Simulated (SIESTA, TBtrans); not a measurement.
# Transport through 5 atomic layers of CdS(001), S-terminated, between Ag(100) leads (relaxed at zero bias, lead layers held)

Which level of theory is enough for the transmission of 5 atomic layers of CdS(001), S-terminated, between Ag(100) leads (relaxed at zero bias, lead layers held)? The current runs along the third cell vector; the first and last atoms are layers of the leads.

Calculated with SIESTA 5.4.2 and TBtrans 5.4.2; PBE, numerical atomic orbitals (DZP), PseudoDojo norm-conserving files converted to PSML; other levels are named step by step, in the first sound run; inputs show where later runs differ.

This is a report of a sequence of runs, with most program output left out.

### Step 1. Set-up

The cell holds 31 atoms: 26 Ag, 3 S and 2 Cd. Its edges and angles: a = 4.150 Å, b = 4.150 Å, c = 33.970 Å, α = 90.0°, β = 90.0°, γ = 90.0°. Regions: left electrode layer, 8 atoms (8 Ag); scattering region, 15 atoms (10 Ag, 3 S and 2 Cd); right electrode layer, 8 atoms (8 Ag). The structure's axis is c.

### Step 2. Relaxation with the leads held

The cell was put together by a script, and a conductance hangs on how the channel binds, so the channel relaxes first, in a cell of fixed length. The input lists the atoms that are held; the electrode layers are among them, since they must match the electrode run.

RELAX.fdf reads:

```
SystemLabel RELAX
NumberOfAtoms 31
NumberOfSpecies 3
%block ChemicalSpeciesLabel
  1 47 Ag
  2 16 S
  3 48 Cd
%endblock ChemicalSpeciesLabel
LatticeConstant 1.0 Ang
%block LatticeVectors
  4.150000 0.000000 0.000000
  0.000000 4.150000 0.000000
  0.000000 0.000000 33.970360
%endblock LatticeVectors
AtomicCoordinatesFormat Ang
%block AtomicCoordinatesAndAtomicSpecies
  0.000000 0.000000 1.037500 1
  2.075000 2.075000 1.037500 1
  2.075000 0.000000 3.112500 1
  0.000000 2.075000 3.112500 1
  0.000000 0.000000 5.187500 1
  2.075000 2.075000 5.187500 1
  2.075000 0.000000 7.262500 1
  0.000000 2.075000 7.262500 1
  0.000000 0.000000 9.337500 1
  2.075000 2.075000 9.337500 1
  2.075000 0.000000 11.412500 1
  0.000000 2.075000 11.412500 1
  0.000000 0.000000 12.945724 2
  2.075000 0.000000 14.446702 3
  2.075000 2.075000 15.947680 2
  0.000000 2.075000 17.448658 3
  0.000000 0.000000 18.949636 2
  2.075000 0.000000 20.482860 1
  0.000000 2.075000 20.482860 1
  0.000000 0.000000 22.557860 1
  2.075000 2.075000 22.557860 1
  2.075000 0.000000 24.632860 1
  0.000000 2.075000 24.632860 1
  0.000000 0.000000 26.707860 1
  2.075000 2.075000 26.707860 1
  2.075000 0.000000 28.782860 1
  0.000000 2.075000 28.782860 1
  0.000000 0.000000 30.857860 1
  2.075000 2.075000 30.857860 1
  2.075000 0.000000 32.932860 1
  0.000000 2.075000 32.932860 1
%endblock AtomicCoordinatesAndAtomicSpecies
XC.Functional GGA
XC.Authors PBE
PAO.BasisSize DZP
PAO.EnergyShift 0.01 Ry
PAO.SplitNorm 0.15
Mesh.Cutoff 200 Ry
ElectronicTemperature 1200 K
Spin non-polarized
MaxSCFIterations 100
SCF.MustConverge false
SCF.DM.Tolerance 0.001
SCF.H.Tolerance 0.01 eV
SCF.Mixer.Method Pulay
SCF.Mixer.Weight 0.1
SCF.Mixer.History 8
WriteMullikenPop 1
%block kgrid.MonkhorstPack
  3 0 0 0.0
  0 3 0 0.0
  0 0 1 0.0
%endblock kgrid.MonkhorstPack
MD.TypeOfRun Broyden
MD.Steps 14
MD.MaxForceTol 0.1 eV/Ang
MD.MaxDispl 0.15 Ang
Geometry.Must.Converge false
WriteForces true
WriteMDXmol true
%block Geometry.Constraints
  atom [1 -- 8]
  atom [24 -- 31]
%endblock Geometry.Constraints
```

Started as:

```
$ OMP_NUM_THREADS=1 mpirun -n 4 siesta RELAX.fdf > relax.out
```

It took 1.9 min on 4 MPI ranks of Intel Xeon Platinum 8488C (Sapphire Rapids), shared host; peak memory 1 GiB.

The steps of the relaxation:

| step | energy less that of the first step (eV) |
| --- | --- |
| 1 | 0.0000 |
| 2 | -0.0645 |
| 3 | -0.2309 |
| 4 | -0.2391 |

The atoms that moved most (Å):

```
atom     dx     dy      dz  length
Ag11  0.000  0.000  -0.142   0.142
Ag19  0.000  0.000   0.139   0.139
 S17  0.000  0.000  -0.107   0.107
 S13  0.000  0.000   0.107   0.107
Cd16  0.000  0.000  -0.085   0.085
Cd14  0.000  0.000   0.082   0.082
Ag20  0.000  0.000   0.054   0.054
 Ag9  0.000  0.000  -0.051   0.051
```

The relaxed structure:

```xyz
31
Lattice="4.1500 0.0000 0.0000 0.0000 4.1500 0.0000 0.0000 0.0000 33.9704" Properties=species:S:1:pos:R:3 pbc="T T T"
Ag    0.0000    0.0000    1.0375
Ag    2.0750    2.0750    1.0375
Ag    2.0750    0.0000    3.1125
Ag    0.0000    2.0750    3.1125
Ag    0.0000    0.0000    5.1875
Ag    2.0750    2.0750    5.1875
Ag    2.0750    0.0000    7.2625
Ag    0.0000    2.0750    7.2625
Ag    0.0000    0.0000    9.2863
Ag    2.0750    2.0750    9.3002
Ag    2.0750    0.0000   11.2703
Ag    0.0000    2.0750   11.4410
S     0.0000    0.0000   13.0526
Cd    2.0750    0.0000   14.5292
S     2.0750    2.0750   15.9483
Cd    0.0000    2.0750   17.3639
S     0.0000    0.0000   18.8427
Ag    2.0750    0.0000   20.4540
Ag    0.0000    2.0750   20.6223
Ag    0.0000    0.0000   22.6120
Ag    2.0750    2.0750   22.5984
Ag    2.0750    0.0000   24.6465
Ag    0.0000    2.0750   24.6472
Ag    0.0000    0.0000   26.7079
Ag    2.0750    2.0750   26.7079
Ag    2.0750    0.0000   28.7829
Ag    0.0000    2.0750   28.7829
Ag    0.0000    0.0000   30.8579
Ag    2.0750    2.0750   30.8579
Ag    2.0750    0.0000   32.9329
Ag    0.0000    2.0750   32.9329
```

Numbers from this step:

| Quantity | Value |
| --- | --- |
| free energy | -120085.1074 eV |
| Fermi energy | -2.267 eV |
| orbitals | 571 |
| largest force component on a free atom | 0.07246 eV/Å |
| geometry steps | 5 |

The path lists 4 of the run's 5 geometries; the energy of the last one is missing from the table. From the first geometry to the last the energy changes by -0.259 eV.

### Step 3. One principal layer of the lead

This step: PBE, numerical atomic orbitals (DZP), PseudoDojo norm-conserving files converted to PSML; periodic bulk run (SIESTA 5.4.2).

System of this step: principal layer of the lead. The cell holds 8 atoms: 8 Ag. Cell: a = 4.150 Å, b = 4.150 Å, c = 8.300 Å, α = 90.0°, β = 90.0°, γ = 90.0°. The structure's axis is c.

First the electrode alone: a periodic run of one principal layer, saved for the self-energies. Its Fermi level is the reference for all that follows.

ELEC.fdf reads:

```
SystemLabel ELEC
NumberOfAtoms 8
NumberOfSpecies 3
%block ChemicalSpeciesLabel
  1 47 Ag
  2 16 S
  3 48 Cd
%endblock ChemicalSpeciesLabel
LatticeConstant 1.0 Ang
%block LatticeVectors
  4.150000 0.000000 0.000000
  0.000000 4.150000 0.000000
  0.000000 0.000000 8.300000
%endblock LatticeVectors
AtomicCoordinatesFormat Ang
%block AtomicCoordinatesAndAtomicSpecies
  0.000000 0.000000 1.037500 1
  2.075000 2.075000 1.037500 1
  2.075000 0.000000 3.112500 1
  0.000000 2.075000 3.112500 1
  0.000000 0.000000 5.187500 1
  2.075000 2.075000 5.187500 1
  2.075000 0.000000 7.262500 1
  0.000000 2.075000 7.262500 1
%endblock AtomicCoordinatesAndAtomicSpecies
XC.Functional GGA
XC.Authors PBE
PAO.BasisSize DZP
PAO.EnergyShift 0.01 Ry
PAO.SplitNorm 0.15
Mesh.Cutoff 300 Ry
ElectronicTemperature 300 K
Spin non-polarized
MaxSCFIterations 200
SCF.MustConverge true
SCF.DM.Tolerance 0.0001
SCF.H.Tolerance 0.001 eV
SCF.Mixer.Method Pulay
SCF.Mixer.Weight 0.05
SCF.Mixer.History 10
WriteMullikenPop 1
%block kgrid.MonkhorstPack
  6 0 0 0.0
  0 6 0 0.0
  0 0 12 0.0
%endblock kgrid.MonkhorstPack
Diag.ParallelOverK true
TS.HS.Save true
TS.DE.Save true
```

Started as:

```
$ OMP_NUM_THREADS=1 mpirun -n 4 siesta ELEC.fdf > periodic.lead.out
```

Elapsed: 21 s, on 4 MPI ranks; peak memory 0.86 GiB.

Numbers from this step:

```yaml
free_energy: -33737.1020 eV
fermi_energy: -2.106 eV
orbitals: 152
largest_coupling_past_the_next_principal_layer: 0 eV
```

SIESTA lists orbital radii in bohr. The longest on the lead's atoms, 6.90 bohr, is 3.65 Å, so two such orbitals overlap up to 7.30 Å; the nearest atoms of layers two apart are 10.58 Å apart. The projectors of the pseudopotentials let the Hamiltonian reach a little farther than the overlap.

A principal layer may touch only the next one. The stored Hamiltonian has no element past the next layer.

### Step 4. Self-consistent junction, 0 V, case PBE, DZP, periodic

This step: PBE, numerical atomic orbitals (DZP), PseudoDojo norm-conserving files converted to PSML; periodic run of the junction (SIESTA 5.4.2).

System of this step: 5 atomic layers of CdS(001), S-terminated, between Ag(100) leads as built, then relaxed. The cell holds 31 atoms: 26 Ag, 3 S and 2 Cd. Its edges and angles: a = 4.150 Å, b = 4.150 Å, c = 33.970 Å, α = 90.0°, β = 90.0°, γ = 90.0°. Regions: left electrode layer, 8 atoms (8 Ag); scattering region, 15 atoms (10 Ag, 3 S and 2 Cd); right electrode layer, 8 atoms (8 Ag). The structure's axis is c.

The junction runs as a periodic cell, and its Hamiltonian is saved for the transmission.

DEV.fdf reads:

```
SystemLabel DEV
NumberOfAtoms 31
NumberOfSpecies 3
%block ChemicalSpeciesLabel
  1 47 Ag
  2 16 S
  3 48 Cd
%endblock ChemicalSpeciesLabel
LatticeConstant 1.0 Ang
%block LatticeVectors
  4.150000 0.000000 0.000000
  0.000000 4.150000 0.000000
  0.000000 0.000000 33.970360
%endblock LatticeVectors
AtomicCoordinatesFormat Ang
%block AtomicCoordinatesAndAtomicSpecies
  0.000000 0.000000 1.037500 1
  2.075000 2.075000 1.037500 1
  2.075000 0.000000 3.112500 1
  0.000000 2.075000 3.112500 1
  0.000000 0.000000 5.187500 1
  2.075000 2.075000 5.187500 1
  2.075000 0.000000 7.262500 1
  0.000000 2.075000 7.262500 1
  -0.000000 -0.000000 9.286349 1
  2.075000 2.075000 9.300176 1
  2.075000 0.000000 11.270315 1
  0.000000 2.075000 11.441017 1
  -0.000000 0.000000 13.052610 2
  2.075000 0.000000 14.529160 3
  2.075000 2.075000 15.948256 2
  0.000000 2.075000 17.363878 3
  0.000000 0.000000 18.842721 2
  2.075000 -0.000000 20.453989 1
  0.000000 2.075000 20.622319 1
  0.000000 0.000000 22.611972 1
  2.075000 2.075000 22.598406 1
  2.075000 0.000000 24.646539 1
  0.000000 2.075000 24.647233 1
  0.000000 0.000000 26.707860 1
  2.075000 2.075000 26.707860 1
  2.075000 0.000000 28.782860 1
  0.000000 2.075000 28.782860 1
  0.000000 0.000000 30.857860 1
  2.075000 2.075000 30.857860 1
  2.075000 0.000000 32.932860 1
  0.000000 2.075000 32.932860 1
%endblock AtomicCoordinatesAndAtomicSpecies
XC.Functional GGA
XC.Authors PBE
PAO.BasisSize DZP
PAO.EnergyShift 0.01 Ry
PAO.SplitNorm 0.15
Mesh.Cutoff 300 Ry
ElectronicTemperature 300 K
Spin non-polarized
MaxSCFIterations 200
SCF.MustConverge true
SCF.DM.Tolerance 0.0001
SCF.H.Tolerance 0.001 eV
SCF.Mixer.Method Pulay
SCF.Mixer.Weight 0.05
SCF.Mixer.History 10
WriteMullikenPop 1
%block kgrid.MonkhorstPack
  6 0 0 0.0
  0 6 0 0.0
  0 0 2 0.0
%endblock kgrid.MonkhorstPack
%block TS.Elecs
  Left
  Right
%endblock TS.Elecs
%block TS.Elec.Left
  HS ELEC.TSHS
  DM-init bulk
  chemical-potential Left
  semi-inf-direction -A3
  electrode-position 1
  bulk true
  Eta 0.0001 eV
  Out-of-core true
  tbt.Out-of-core false
%endblock TS.Elec.Left
%block TS.Elec.Right
  HS ELEC.TSHS
  DM-init bulk
  chemical-potential Right
  semi-inf-direction +A3
  electrode-position end -1
  bulk true
  Eta 0.0001 eV
  Out-of-core true
  tbt.Out-of-core false
%endblock TS.Elec.Right
%block TS.ChemPots
  Left
  Right
%endblock TS.ChemPots
%block TS.ChemPot.Left
  mu V/2
  contour.eq
    begin
      C-Left
      T-Left
    end
%endblock TS.ChemPot.Left
%block TS.Contour.C-Left
  part circle
  from -130.0 eV + V/2 to -10 kT + V/2
  points 40
  method g-legendre
%endblock TS.Contour.C-Left
%block TS.Contour.T-Left
  part tail
  from prev to inf
  points 10
  method g-fermi
%endblock TS.Contour.T-Left
%block TS.ChemPot.Right
  mu -V/2
  contour.eq
    begin
      C-Right
      T-Right
    end
%endblock TS.ChemPot.Right
%block TS.Contour.C-Right
  part circle
  from -130.0 eV - V/2 to -10 kT - V/2
  points 40
  method g-legendre
%endblock TS.Contour.C-Right
%block TS.Contour.T-Right
  part tail
  from prev to inf
  points 10
  method g-fermi
%endblock TS.Contour.T-Right
TS.Elecs.Neglect.Principal true
TS.Contours.Eq.Pole 2.5 eV
%block TS.Contours.nEq
  neq
%endblock TS.Contours.nEq
%block TS.Contour.nEq.neq
  part line
  from -|V|/2 - 5 kT to |V|/2 + 5 kT
  delta 0.02 eV
  method mid-rule
%endblock TS.Contour.nEq.neq
Diag.ParallelOverK true
SaveElectrostaticPotential true
DM.UseSaveDM true
SolutionMethod diagon
TS.HS.Save true
```

Started as:

```
$ OMP_NUM_THREADS=1 mpirun -n 4 siesta DEV.fdf > periodic.scf0.out
```

Run time: 2.8 min. Hardware: 4 MPI ranks; peak memory 1.3 GiB.

This step gave:

```yaml
free_energy: -120086.4652 eV
fermi_energy: -2.318 eV
orbitals: 571
lead_step: -0.02251 eV
```

This run is periodic; the leads' self-energies come in only at the next step. Counted from each run's Fermi level, the end layer's on-site energies lie 0.023 eV from those of the bulk electrode, a small step on average.

### Step 5. Transmission at zero bias, case PBE, DZP, periodic

This step: PBE, numerical atomic orbitals (DZP), PseudoDojo norm-conserving files converted to PSML; Hamiltonian of the periodic cell between leads' self-energies (TBtrans 5.4.2).

With the Hamiltonian fixed, the transmission follows on an energy grid along the real axis; no further self-consistency is needed.

TBT.fdf reads:

```
TS.Voltage 0 eV
TBT.HS DEV.TSHS
%block TBT.k
  12 0 0 0.0
  0 12 0 0.0
  0 0 1 0.0
%endblock TBT.k
%block TBT.Contour.line
  from -1.02 eV to 1.02 eV
  delta 0.04 eV
  method mid-rule
%endblock TBT.Contour.line
TBT.T.Bulk true
TBT.DOS.Gf true
TBT.T.Eig 0
TBT.Elecs.Eta 0.0001 eV
%include DEV.fdf
```

Started as:

```
$ OMP_NUM_THREADS=1 mpirun -n 4 tbtrans TBT.fdf > periodic.tbt0.out
```

Run time: 4.2 min. Hardware: 4 MPI ranks; peak memory 0.25 GiB.

This step gave:

```
transmission at the Fermi level : 0.03624
open channels of the lead       : 1.840
conductance                     : 0.03629 G₀
conductance per area            : 1.63e13 S/m²
```

One spin. Table of transmission by energy, zero at the Fermi level:

energy (eV), transmission and a bar from the least value:
```
   -1.000     0.0879 ###########################
   -0.960     0.0870 ##########################
   -0.880     0.0614 #############
   -0.840     0.0565 ###########
   -0.800     0.0533 #########
   -0.720     0.0486 ######
   -0.680     0.0467 #####
   -0.640     0.0450 #####
   -0.560     0.0423 ###
   -0.520     0.0412 ###
   -0.440     0.0394 ##
   -0.400     0.0386 #
   -0.360     0.0380 #
   -0.280     0.0371 
   -0.240     0.0367 
   -0.200     0.0365 
   -0.120     0.0362 
   -0.080     0.0361 
   -0.040     0.0361 
    0.000     0.0362 
    0.040     0.0364 
    0.080     0.0366 
    0.120     0.0369 
    0.200     0.0388 #
    0.240     0.0398 ##
    0.280     0.0409 ##
    0.360     0.0443 ####
    0.400     0.0460 #####
    0.440     0.0476 ######
    0.520     0.0514 ########
    0.560     0.0534 #########
    0.640     0.0581 ###########
    0.680     0.0607 #############
    0.720     0.0636 ##############
    0.800     0.0703 ##################
    0.840     0.0743 ####################
    0.880     0.0786 ######################
    0.960     0.0884 ###########################
    1.000     0.0939 ##############################
```

At the mean Fermi level; k in fractions of b1, b2. Transmission by k, the first 40 of 74 rows:

| k1 | k2 | weight | t |
| --- | --- | --- | --- |
| -0.4167 | 0 | 0.01389 | 0.09357 |
| -0.3333 | 0 | 0.01389 | 0.09353 |
| -0.25 | 0 | 0.01389 | 0.1069 |
| -0.1667 | 0 | 0.01389 | 0.03318 |
| -0.08333 | 0 | 0.01389 | 0.2113 |
| 0 | 0 | 0.006944 | 0.3712 |
| 0.5 | 0 | 0.006944 | 0.09362 |
| -0.4167 | 0.08333 | 0.01389 | 0.057 |
| -0.3333 | 0.08333 | 0.01389 | 0.0543 |
| -0.25 | 0.08333 | 0.01389 | 0.05532 |
| -0.1667 | 0.08333 | 0.01389 | 0.01201 |
| -0.08333 | 0.08333 | 0.01389 | 0.1083 |
| 0 | 0.08333 | 0.01389 | 0.2116 |
| 0.08333 | 0.08333 | 0.01389 | 0.1083 |
| 0.1667 | 0.08333 | 0.01389 | 0.01201 |
| 0.25 | 0.08333 | 0.01389 | 0.05532 |
| 0.3333 | 0.08333 | 0.01389 | 0.0543 |
| 0.4167 | 0.08333 | 0.01389 | 0.057 |
| 0.5 | 0.08333 | 0.01389 | 0.0587 |
| -0.4167 | 0.1667 | 0.01389 | 0.01265 |
| -0.3333 | 0.1667 | 0.01389 | 0.01141 |
| -0.25 | 0.1667 | 0.01389 | 0.007837 |
| -0.1667 | 0.1667 | 0.01389 | 2.29e-4 |
| -0.08333 | 0.1667 | 0.01389 | 0.01209 |
| 0 | 0.1667 | 0.01389 | 0.0335 |
| 0.08333 | 0.1667 | 0.01389 | 0.01209 |
| 0.1667 | 0.1667 | 0.01389 | 2.29e-4 |
| 0.25 | 0.1667 | 0.01389 | 0.007837 |
| 0.3333 | 0.1667 | 0.01389 | 0.01141 |
| 0.4167 | 0.1667 | 0.01389 | 0.01265 |
| 0.5 | 0.1667 | 0.01389 | 0.0142 |
| -0.4167 | 0.25 | 0.01389 | 1.47e-4 |
| -0.3333 | 0.25 | 0.01389 | 8.22e-4 |
| -0.25 | 0.25 | 0.01389 | 1.08e-6 |
| -0.1667 | 0.25 | 0.01389 | 0.007746 |
| -0.08333 | 0.25 | 0.01389 | 0.05364 |
| 0 | 0.25 | 0.01389 | 0.1034 |
| 0.08333 | 0.25 | 0.01389 | 0.05364 |
| 0.1667 | 0.25 | 0.01389 | 0.007746 |
| 0.25 | 0.25 | 0.01389 | 1.08e-6 |

Mulliken DOS an atom, one spin over height of the atomic layer and energy from the Fermi level.

Ten even steps from '_' (0.025 states/eV) to '@' (0.626 states/eV), each cell a mean:
```
....__________......
....__________......
....__________......
....__________......
....__________......
....__________......
....__________--::..
....__________....::
....__________......
....__________......
....__________......
....__________......
....__________......
....__________......
....__________......
....__________....::
......______........
......______........
......______........
......______........
......______::......
..::%%______@@--....
```
Columns: height of the atomic layer (Å) from 9.29 to 24.6 (not evenly spaced); rows upwards: energy from the Fermi level (eV) from -1 to 1.

One spin. Table of open channels of the lead by energy, zero at the Fermi level:

energy (eV), open channels of the lead and a bar from the least value:
```
   -1.000       1.53 
   -0.920       1.56 ##
   -0.800       1.67 #########
   -0.720       1.67 #########
   -0.600       1.67 #########
   -0.520       1.70 ###########
   -0.440       1.76 ###############
   -0.320       1.81 ###################
   -0.240       1.78 #################
   -0.160       1.84 #####################
   -0.040       1.84 #####################
    0.000       1.84 #####################
    0.040       1.84 #####################
    0.160       1.78 #################
    0.240       1.87 #######################
    0.320       1.92 ##########################
    0.440       1.87 #######################
    0.520       1.92 ##########################
    0.600       1.92 ##########################
    0.720       1.92 ##########################
    0.800       1.98 ##############################
    0.920       1.92 ##########################
    1.000       1.92 ##########################
```

One spin; device region. The density of states, device by energy, zero at the Fermi level; read off at these points:

energy (eV), density of states, device (states/eV) and a bar from the least value:
```
   -1.000       2.87 #######################
   -0.960       3.32 ##############################
   -0.920       1.58 ####
   -0.880       1.38 ##
   -0.800       1.32 #
   -0.720       1.30 
   -0.640       1.27 
   -0.600       1.27 
   -0.520       1.37 #
   -0.440       1.54 ####
   -0.360       1.48 ###
   -0.320       1.47 ###
   -0.240       1.35 #
   -0.160       1.40 ##
   -0.120       1.40 ##
   -0.040       1.39 ##
    0.000       1.37 ##
    0.040       1.36 #
    0.120       1.28 
    0.160       1.28 
    0.240       1.34 #
    0.320       1.52 ####
    0.360       1.49 ###
    0.440       2.36 ################
    0.520       1.44 ##
    0.600       1.41 ##
    0.640       1.40 ##
    0.720       1.38 ##
    0.800       1.37 #
    0.880       1.34 #
    0.920       1.35 #
    1.000       1.38 ##
```

The conductance is 0.0363 G0. By hand: With G0 = 2e²/h = 77.48 µS, G = 0.0363 × 77.48 µS = 2.81 µS, a resistance of 356 kΩ a cell. Per area that is a resistance of 0.0612 Ω µm². The largest transmission lies at normal incidence, 0.37.

(Continued in part 2 of 2.)

[Logs are printed without paths, hosts, clocks, repeated set-up lines and the standing remarks that a program may print on its own settings, such as how far it seeks lower states.]

[Hosts, paths, dates, database ids (printed as entryN), source tags and the programs' standing remarks are cut or masked in the printed files.]
